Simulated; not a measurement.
## 1T-VSe2 monolayer in a perpendicular field

Aim: how the 1T-VSe2 monolayer screens a field along its normal, and what the field does to its bands. A positive field points along +c.

Calculated with an electronic-structure code; plane-wave DFT, PBE-D3(BJ), built-in PAW.

**1. Starting point**

The cell holds 3 atoms: 2 Se and 1 V. Cell: a = 3.330 Å, b = 3.330 Å, c = 37.992 Å, α = 90.0°, β = 90.0°, γ = 120.0°. Vacuum lies along c.

**2. Relaxing the slab**

The starting cell is a guess, so the in-plane lattice and the atoms are relaxed first, with the slab cut off from its images along the normal.

File input.yaml:

```yaml
crystal:
  lattice:
    - [3.33, 0.0, 0.0]
    - [-1.665, 2.8838645946, 0.0]
    - [0.0, 0.0, 37.9917668892]
  atoms:
    - { symbol: Se, position: [0.6666666667, 0.3333333333, 0.4540457423] }
    - { symbol: V, position: [0.0, 0.0, 0.5], spin: 1.0 }
    - { symbol: Se, position: [0.3333333333, 0.6666666667, 0.5459542577] }
  periodic: [true, true, false]
magnetization:
  spin_polarized: true
kpoints:
  mp_grid: { grid: [12, 12, 1] }
hamiltonian:
  xc: pbe
  dispersion: d3bj
scf:
  occupations: { method: fermi_dirac, width: 0.05 }
  convergence: { dr2_threshold: 1.0e-09 }
relax:
  f_tol: 0.004
  max_steps: 90
  cell: {}
output:
  write_potential: true
  write_density: true
  volumetric_format: npy
```

The run is started by

```bash
$ dft run input.yaml --threads 2 --pin off --max-ram 3072MiB --backend cpu --events-out ev --progress --plain --runs-dir out
```

Numbers of over 12 decimals in the logs are rounded to 6 here.

Log:

```text
Warning: relax.cell: scf.convergence.dr2_threshold = 1e-9 eV is looser than the 1.64810014217e-10 eV advised for a relaxation that steers and ends on the stress (1e-10 eV for each atom of the cell: 3, times the square of relax.cell.stress_2d_tol = 0.05 N/m over 13.5 Å (the atoms' height at the walk's start and 5 Å past either face), 3.706e-2 GPa, over a crystal's default 0.05). What an SCF threshold leaves in a stress goes as its square root, and in the free energy as the threshold itself, and one threshold admits the most on a small cell: [figures from the program's tests cut] Set scf.convergence.dr2_threshold to 1.64810014217e-10 eV or tighter. [rest of the remark cut]
Engine: dft, x86_64-unknown-linux-gnu
Pseudopotentials: kind: paw
Pseudopotential: Se, paw, valence charge 16, recommended cutoff 420 eV (normal), Se.paw
Pseudopotential: V, paw, valence charge 13, recommended cutoff 420 eV (normal), V.paw
Functional definition: PBE
  parameter kappa = 0.804
  parameter beta = 0.066725
  exchange = pbe_x(kappa = kappa, mu = beta*pi^2/3)
  correlation = pbe_c(beta = beta)
Crystal: 3 atoms, lattice volume = 364.845 Å³
Basis set: ecut = 420 eV, 7267 PW (Γ), exchange–correlation on 48×48×512 points (8 copies of the dense FFT grid, shifted against one another)
Bands: 28, of which v1, the nominal top of the filled ones, is band 23 counted from 1 (22 counted from 0)
Symmetry: 12 space group operations
Space group: P-3m1 (ITA 164), of the structure as read, at distance tolerance 7.1e-5 Å
Magnetic group: BNS 164.85 (UNI 1315), of the structure as read, at distance tolerance 7.1e-5 Å
k-points: 19 of 144
Non-local potential: Se, projectors of the file, l = 0: 2, l = 1: 2, l = 2: 3, l = 3: 1
Non-local potential: V, projectors of the file, l = 0: 3, l = 1: 2, l = 2: 3, l = 3: 1
PAW form: soft (Blöchl's): semilocal exchange-correlation on the pseudo side does not see the compensation charge
PAW one-centre angular grid: Se, 590 points (default); XC on 64 Gauss nodes
PAW one-centre angular grid: V, 590 points (default); XC on 64 Gauss nodes
Initial density: superposition of atomic densities (neutral atoms: chi_scale 0, normalization atom)
Starting moments: Σ|m| = 1 μB on 1 of 3 sites
Initial wavefunctions: pseudopotential atomic-orbital guess
Functional: x = pbe(κ = 0.804, μ = 0.219515), c = pbe(β = 0.066725)
SCF iter   1: F=—  HF=-13853.821015 eV  |F-HF|=—  |Δ(HF+E_count)|=         —  Δρ=1.05e-2 (↑1.05e-2 ↓7.71e-3)  dr2=1.43e0  dr2_m=3.01e-2  M=0.716 μB ∫|m|=0.998 μB  β_m=0.30  ethr=3.10e-3  ⟨swp⟩=14.4  Hψ=6683  notcnv=0
Mixer restart at iter 1: flushing history
preconditioner: auto → LDOS  [metal: Δε(μ)=0.077 eV  Ē_g=7.665 eV  σ=0.050 eV  W_gap=0.34  n_scr=22 (ndim 8)  ℏωp=8.0 eV  f_vac=0.801  D(μ)=1.22/eV (n_scr^D=8)]
spin=Collinear: LDOS preconditioning applied to the charge; magnetization (m = ρ↑ − ρ↓) channel mixes plain (no charge-response kernel on spin).
SCF iter   2: F=—  HF=-13853.358677 eV  |F-HF|=—  |Δ(HF+E_count)|=   4.62e-1  Δρ=5.49e-3 (↑5.49e-3 ↓4.49e-3)  dr2=3.26e-1  dr2_m=1.22e-2  M=0.723 μB ∫|m|=1.018 μB  β_m=0.40  ethr=3.10e-3  ⟨swp⟩=3.1  Hψ=1987  notcnv=0  defer=6
SCF iter   3: F=—  HF=-13853.275827 eV  |F-HF|=—  |Δ(HF+E_count)|=   8.29e-2  Δρ=2.01e-3 (↑1.95e-3 ↓2.01e-3)  dr2=3.52e-2  dr2_m=2.72e-3  M=0.725 μB ∫|m|=1.029 μB  β_m=0.54  ethr=7.25e-4  ⟨swp⟩=3.4  Hψ=1800  notcnv=0  defer=6
SCF iter   4: F=—  HF=-13853.292736 eV  |F-HF|=—  |Δ(HF+E_count)|=         —  Δρ=5.54e-4 (↑3.70e-4 ↓5.54e-4)  dr2=1.20e-3  dr2_m=2.12e-4  M=0.725 μB ∫|m|=1.033 μB  β_m=0.54  ethr=7.82e-5  ⟨swp⟩=3.3  Hψ=2048  notcnv=0  defer=6
SCF iter   5: F=—  HF=-13853.295037 eV  |F-HF|=—  |Δ(HF+E_count)|=   2.30e-3  Δρ=2.68e-4 (↑2.01e-4 ↓2.68e-4)  dr2=1.31e-4  dr2_m=8.28e-5  M=0.730 μB ∫|m|=1.043 μB  β_m=0.76  ethr=2.67e-6  ⟨swp⟩=3.1  Hψ=2126  notcnv=0  defer=6
SCF iter   6: F=—  HF=-13853.295775 eV  |F-HF|=—  |Δ(HF+E_count)|=   7.38e-4  Δρ=1.18e-4 (↑1.17e-4 ↓1.18e-4)  dr2=2.99e-6  dr2_m=4.43e-5  M=0.737 μB ∫|m|=1.057 μB  β_m=0.88  ethr=2.92e-7  ⟨swp⟩=2.9  Hψ=2373  notcnv=0  defer=6
SCF iter   7: F=—  HF=-13853.295798 eV  |F-HF|=—  |Δ(HF+E_count)|=         —  Δρ=4.97e-5 (↑4.97e-5 ↓4.34e-5)  dr2=6.77e-6  dr2_m=5.66e-6  M=0.741 μB ∫|m|=1.066 μB  β_m=0.88  ethr=6.64e-9  ⟨swp⟩=4.0  Hψ=2608  notcnv=0  defer=5
SCF iter   8: F=—  HF=-13853.295795 eV  |F-HF|=—  |Δ(HF+E_count)|=   3.30e-6  Δρ=1.63e-5 (↑1.63e-5 ↓1.14e-5)  dr2=5.62e-7  dr2_m=5.34e-7  M=0.742 μB ∫|m|=1.069 μB  β_m=0.91  ethr=6.64e-9  ⟨swp⟩=2.9  Hψ=2174  notcnv=0  defer=5
SCF iter   9: F=—  HF=-13853.295795 eV  |F-HF|=—  |Δ(HF+E_count)|=   1.13e-7  Δρ=3.78e-6 (↑3.78e-6 ↓3.61e-6)  dr2=1.60e-7  dr2_m=1.71e-8  M=0.742 μB ∫|m|=1.070 μB  β_m=0.78  ethr=1.25e-9  ⟨swp⟩=3.0  Hψ=2293  notcnv=0  defer=5
SCF iter  10: F=—  HF=-13853.295795 eV  |F-HF|=—  |Δ(HF+E_count)|=   2.24e-7  Δρ=1.05e-6 (↑7.32e-7 ↓1.05e-6)  dr2=1.30e-8  dr2_m=1.30e-9  M=0.742 μB ∫|m|=1.070 μB  β_m=0.89  ethr=3.55e-10  ⟨swp⟩=3.0  Hψ=2255  notcnv=0  defer=5
SCF iter  11: F=—  HF=-13853.295795 eV  |F-HF|=—  |Δ(HF+E_count)|=   2.57e-8  Δρ=7.38e-7 (↑7.38e-7 ↓3.81e-7)  dr2=1.00e-9  dr2_m=8.53e-10  M=0.742 μB ∫|m|=1.070 μB  β_m=0.92  ethr=2.89e-11  ⟨swp⟩=3.2  Hψ=1902  notcnv=0  defer=5
SCF iter  12: F=—  HF=-13853.295795 eV  |F-HF|=—  |Δ(HF+E_count)|=   9.70e-9  Δρ=9.26e-8 (↑9.26e-8 ↓7.96e-8)  dr2=1.54e-10  dr2_m=8.07e-12  M=0.742 μB ∫|m|=1.070 μB  β_m=0.90  ethr=2.23e-12  ⟨swp⟩=3.2  Hψ=2292  notcnv=0  defer=5
SCF iter  13: F=-13853.295795 eV  HF=-13853.295795 eV  |F-HF|=1.00e-10  |Δ(HF+E_count)|=   1.03e-9  Δρ=5.74e-8 (↑5.74e-8 ↓5.16e-8)  dr2=6.05e-11  dr2_m=1.38e-12  M=0.742 μB ∫|m|=1.070 μB  ethr=1.00e-12  ⟨swp⟩=6.9  Hψ=5903  notcnv=0
SCF 1 converged in 13 iterations: F = -13853.295795 eV  dr2 = 6.05e-11
  greatest PAW one-centre occupation: 1.000 electrons in one spin orbital (limit 2), on the Se atom at site 2 (counted from 0), in its partial waves of l = 2
relax step   1: F+E_penalty+E_count = -13853.29579486 eV  Δ(F+E_penalty+E_count) = +0.000e0 eV  max|allowed force component| = 1.755e0 eV/Å  Δτ_max = 0.0000 Å  P = -4.284 N/m  Ω = 364.845 Å³  fix = [c, alpha, beta]  reactions: c -0.000 N/m  (13 SCF iters, accepted)
Crystal: 3 atoms, lattice volume = 362.711 Å³
Basis set: ecut = 420 eV, 7183 PW (Γ), exchange–correlation on 48×48×512 points (8 copies of the dense FFT grid, shifted against one another)
Initial density: handed on by an earlier stage of this run
Starting moments: Σ|m| = 1 μB on 1 of 3 sites; this step starts from the density that it was given
Initial wavefunctions: those handed on with the density
[...]
SCF iter   8: F=—  HF=-13853.626788 eV  |F-HF|=—  |Δ(HF+E_count)|=   2.51e-8  Δρ=1.38e-6 (↑7.21e-7 ↓1.38e-6)  dr2=1.42e-8  dr2_m=1.35e-9  M=0.550 μB ∫|m|=0.747 μB  β_m=0.72  ethr=3.62e-10  ⟨swp⟩=3.0  Hψ=2149  notcnv=0
SCF iter   9: F=—  HF=-13853.626788 eV  |F-HF|=—  |Δ(HF+E_count)|=   9.86e-9  Δρ=4.12e-7 (↑4.12e-7 ↓2.47e-7)  dr2=1.17e-9  dr2_m=1.22e-10  M=0.550 μB ∫|m|=0.747 μB  β_m=0.71  ethr=3.15e-11  ⟨swp⟩=3.8  Hψ=2463  notcnv=0
SCF iter  10: F=—  HF=-13853.626788 eV  |F-HF|=—  |Δ(HF+E_count)|=   1.88e-8  Δρ=9.79e-8 (↑9.79e-8 ↓6.42e-8)  dr2=1.03e-11  dr2_m=1.56e-11  M=0.550 μB ∫|m|=0.747 μB  β_m=0.83  ethr=2.61e-12  ⟨swp⟩=3.0  Hψ=1845  notcnv=0
SCF iter  11: F=-13853.626788 eV  HF=-13853.626788 eV  |F-HF|=2.93e-10  |Δ(HF+E_count)|=   4.44e-9  Δρ=2.42e-8 (↑2.42e-8 ↓1.55e-8)  dr2=1.12e-12  dr2_m=9.66e-13  M=0.550 μB ∫|m|=0.747 μB  ethr=1.00e-12  ⟨swp⟩=7.4  Hψ=6059  notcnv=0
SCF 3 converged in 11 iterations: F = -13853.626788 eV  dr2 = 1.12e-12
relax step   3: F+E_penalty+E_count = -13853.62678828 eV  Δ(F+E_penalty+E_count) = -1.183e-2 eV  max|allowed force component| = 6.565e-2 eV/Å  Δτ_max = 0.0372 Å  P = -0.517 N/m  Ω = 358.962 Å³  energy of the carried Pulay correction = +1.381e-4 eV  fix = [c, alpha, beta]  reactions: c -0.000 N/m  (11 SCF iters, accepted)
[...]
relax step   4: F+E_penalty+E_count = -13853.62817494 eV  Δ(F+E_penalty+E_count) = -1.387e-3 eV  max|allowed force component| = 1.893e-2 eV/Å  Δτ_max = 0.0002 Å  P = -0.197 N/m  Ω = 356.706 Å³  energy of the carried Pulay correction = +1.917e-4 eV  fix = [c, alpha, beta]  reactions: c -0.000 N/m  (10 SCF iters, accepted)
[...]
relax step   5: F+E_penalty+E_count = -13853.62845116 eV  Δ(F+E_penalty+E_count) = -2.762e-4 eV  max|allowed force component| = 6.723e-4 eV/Å  Δτ_max = 0.0010 Å  P = +0.001 N/m  Ω = 355.140 Å³  energy of the carried Pulay correction = +2.291e-4 eV  fix = [c, alpha, beta]  reactions: c +0.000 N/m  (10 SCF iters, accepted)
Initial wavefunctions: pseudopotential atomic-orbital guess (no wavefunctions were taken with the density)
iter 1 solved again at ethr=3.89e-7 eV; its pass at ethr=3.10e-3 eV (dr2=1.75e-4 eV) is discarded
SCF iter   1: F=—  HF=-13853.628186 eV  |F-HF|=—  |Δ(HF+E_count)|=         —  Δρ=6.55e-6 (↑6.55e-6 ↓6.43e-6)  dr2=2.84e-7  dr2_m=2.78e-9  M=0.422 μB ∫|m|=0.586 μB  β_m=0.65  ethr=3.89e-7  ⟨swp⟩=6.2  Hψ=10340  notcnv=0
preconditioner: auto → LDOS  [metal: Δε(μ)=0.050 eV  Ē_g=7.757 eV  σ=0.050 eV  W_gap=0.24  n_scr=18 (ndim 8)  ℏωp=8.1 eV  f_vac=0.813  D(μ)=2.31/eV (n_scr^D=12)]
spin=Collinear: LDOS preconditioning applied to the charge; magnetization (m = ρ↑ − ρ↓) channel mixes plain (no charge-response kernel on spin).
SCF iter   2: F=—  HF=-13853.628190 eV  |F-HF|=—  |Δ(HF+E_count)|=   4.07e-6  Δρ=4.16e-6 (↑4.16e-6 ↓3.08e-6)  dr2=1.23e-7  dr2_m=2.13e-9  M=0.422 μB ∫|m|=0.586 μB  β_m=0.49  ethr=6.30e-10  ⟨swp⟩=3.9  Hψ=2618  notcnv=0
SCF iter   3: F=—  HF=-13853.628190 eV  |F-HF|=—  |Δ(HF+E_count)|=   1.76e-8  Δρ=1.74e-6 (↑1.74e-6 ↓1.43e-6)  dr2=2.50e-8  dr2_m=2.87e-10  M=0.422 μB ∫|m|=0.586 μB  β_m=0.58  ethr=2.74e-10  ⟨swp⟩=3.5  Hψ=2269  notcnv=0
SCF iter   4: F=—  HF=-13853.628190 eV  |F-HF|=—  |Δ(HF+E_count)|=   8.34e-8  Δρ=2.87e-7 (↑2.87e-7 ↓2.51e-7)  dr2=3.19e-10  dr2_m=2.12e-11  M=0.422 μB ∫|m|=0.586 μB  β_m=0.61  ethr=5.57e-11  ⟨swp⟩=2.1  Hψ=1349  notcnv=0
SCF iter   5: F=-13853.628190 eV  HF=-13853.628190 eV  |F-HF|=1.25e-8  |Δ(HF+E_count)|=   3.78e-8  Δρ=1.50e-7 (↑1.50e-7 ↓1.01e-7)  dr2=1.73e-10  dr2_m=4.87e-12  M=0.422 μB ∫|m|=0.586 μB  ethr=1.00e-12  ⟨swp⟩=11.8  Hψ=7764  notcnv=0
SCF 6 converged in 5 iterations: F = -13853.628190 eV  dr2 = 1.73e-10
relax step   6: F+E_penalty+E_count = -13853.62818969 eV  Δ(F+E_penalty+E_count) = +2.615e-4 eV  max|allowed force component| = 7.930e-4 eV/Å  Δτ_max = 0.0000 Å  P = +0.004 N/m  Ω = 355.140 Å³  fix = [c, alpha, beta]  reactions: c +0.000 N/m  stress off target by 4.24e-3 N/m on what of the cell is left free  SCF on the basis re-selected at this cell (its energy is not comparable with the rows above)  (5 SCF iters)
basis re-selected at this cell: Δ(F+E_penalty+E_count) = +2.615e-4 eV, ΔP = +0.003 N/m vs the last step (what re-selecting the basis moved, of the pressure what is left beyond the Pulay correction that the steps carried, after the strain that the cell walked since its last selection, with what the two solves' SCF thresholds leave and, on support functions, any second-order correction that the steps lacked; it is no m [...]
WARN: The output density's exchange-correlation potential varies sharply where the density is thin. Do not read a vacuum level from v_tot or v_xc, or from such a field of the output density. On a cell that repeats whose density bears no net charge and no dipole along the vacuum's axis use v_es (v_loc + v_h of the components); under efield.dipole_correction with no amplitude use v_es + v_field, which holds any externa [...]
SCF converged after 5 iterations
Magnetization: 0.4224 μB (22.7112 up, 22.2888 down)
Absolute magnetization: 0.5830 μB (∫|ρ↑−ρ↓|, with the PAW one-centre terms)
Spin contamination: 0.0114 ħ² per cell (⟨S²⟩ above its minimum at these occupations)
Per-site moments (μB) at R_I (Å): [(-0.026482, 1.020693), (0.413637, 1.020693), (-0.026482, 1.020693)]
Free energy (F): -13853.628190 eV
Harris-Foulkes:  -13853.628190 eV  (|F-HF|=1.25e-8)
Internal energy: -13853.610064 eV  (E = F + TS)
E sigma→0 (E₀):  -13853.619127 eV
Entropy (-TS):   -0.018126 eV (-6.042 meV/atom)
Fermi energy:    -4.942543 eV
--- Per-component energies (eV) ---
  E_band       = -1625.900783
  E_kinetic    = 573.839753
  E_local      = -159715.123675  (includes V_loc(G=0)·N_el)
  E_nonlocal   = -1236.935232
  E_hartree    = 79437.262868
  E_xc         = -339.457160
  E_vxc        = -362.495103  (∫ρ·V_xc dr)
  E_paw        = -4935.247993  (= ΣΔE_a)
  E_vpaw       = 240.286785  (= ΣTr[D̂ρ^β])
  E_aug_tail   = -0.000892  (compensation charges beyond the density's cutoff)
  E_ewald      = 72363.033886
  E_disp       = -0.981619  (pairwise vdW)
  E_smearing   = -0.018126  (= −TS)
  E_closure    = 0.000000  (closes the sum)
  Σ components = -13853.628190   (vs F -13853.628190, Δ=0.00e0)
--- Forces (eV/Å), atoms counted from 1 ---
  atom   1  Se    -0.00000000     0.00000000    -0.00079304
  atom   2  V      0.00000000     0.00000000     0.00000000
  atom   3  Se    -0.00000000    -0.00000000     0.00079304
  max |Σ_I F_I| component: 4.63e-18 eV/Å
--- 2D stress c σ (N/m, compression-positive) ---
        0.004238      -0.000000       0.000000
       -0.000000       0.004238       0.000000
        0.000000       0.000000       0.000000
  P = ½ c Tr σ = 0.0042 N/m
--- Band table (eV; the first three rows and the last of 38) ---
  k-point 0 ↑: bands = [... 19 lower, -7.1684, -5.2039, -5.2010, -5.2010, -3.8769, -3.8769, -1.5330, -1.5330, ... 1 higher]
  k-point 1 ↑: bands = [... 19 lower, -6.7255, -5.5775, -5.3822, -5.2197, -4.0616, -3.7864, -2.0329, -1.6372, ... 1 higher]
  k-point 2 ↑: bands = [... 19 lower, -6.8169, -6.3973, -5.7124, -5.3052, -4.1608, -3.7146, -2.7514, -1.8227, ... 1 higher]
  k-point 18 ↓: bands = [... 19 lower, -8.3872, -7.6779, -7.6779, -3.8694, -3.8694, -3.7588, -2.3307, -2.3307, ... 1 higher]
  the weakly bound empty levels are not read free of the cell's end (no_gap_told)
--- Relaxed structure (5 steps of the walk, 5 accepted, 1 SCFs on fresh bases) ---
  F+E_penalty+E_count = -13853.62818969 eV   max|allowed force component| = 7.930e-4 eV/Å   (the final SCF, on the basis selected at the relaxed cell)
  cell:  # Å, volume = 355.1404 Å³
    - [3.285413, 0, 0]
    - [-1.642706, 2.845251, 0]
    - [0, 0, 37.9917668892]
  atoms:
    - { symbol: Se, position: [0.666667, 0.333333, 0.458177] }
    - { symbol: V, position: [0, 0, 0.5] }
    - { symbol: Se, position: [0.333333, 0.666667, 0.541823] }
```

Run time: 54 s. Hardware: 2 threads of Intel Xeon 6975P-C (Granite Rapids), shared host; peak memory 0.83 GiB.

Relaxation path:

```tsv
step	energy less that of the first step (eV)	largest force component (eV/Å)	volume (Å³)
1	0.0000	1.7549	364.85
2	-0.3192	0.3328	362.71
3	-0.3310	0.0657	358.96
4	-0.3324	0.0189	356.71
5	-0.3327	0.0007	355.14
6*	-0.3324	0.0008	355.14
```

Relaxation steps marked * repeat the geometry before them on a plane-wave basis chosen anew for their cell, so energy and pressure can jump there.

The run keeps the 12 symmetry operations that it works with, so distortions that break them were not tested.

```tsv
cell as run	before	after	change
a (Å)	3.330	3.285	-1.3 %
b (Å)	3.330	3.285	-1.3 %
```

The atoms that moved most (Å, along periodic axes as changes of fractional coordinates times the final cell, across vacuum about the mean position):

```tsv
atom	dx	dy	dz	length
Se1	0.000	0.000	0.157	0.157
Se3	0.000	0.000	-0.157	0.157
```

The relaxed structure:

```xyz
3
Lattice="3.2854 0.0000 0.0000 -1.6427 2.8453 0.0000 0.0000 0.0000 37.9918" Properties=species:S:1:pos:R:3
Se    1.6427    0.9484   17.4069
V     0.0000    0.0000   18.9959
Se    0.0000    1.8968   20.5848
```

Numbers from this step:

| Quantity | Value |
| --- | --- |
| energy at zero smearing | -13853.6191 eV |
| total moment | 0.4224 μB |
| site moments | -0.02648, 0.4136, -0.02648 μB |

Site moment by atom:

```tsv
atom	site moment (μB)
Se1	-0.026
V2	0.414
Se3	-0.026
```

The lattice constant a goes from 3.330 to 3.285 Å.

[end of part 1 of 2]

[Logs are printed without paths, hosts, clocks, repeated set-up lines and the standing remarks that a program may print on its own settings, such as how far it seeks lower states.]

[Hosts, paths, dates, database ids (printed as entryN), source tags and the programs' standing remarks are cut or masked in the printed files.]

[Maps of the electrostatic potential energy from the program leave out the sawtooth potential of an applied field or a dipole correction, so their vacuum need not be flat; planar profiles and work functions include it.]
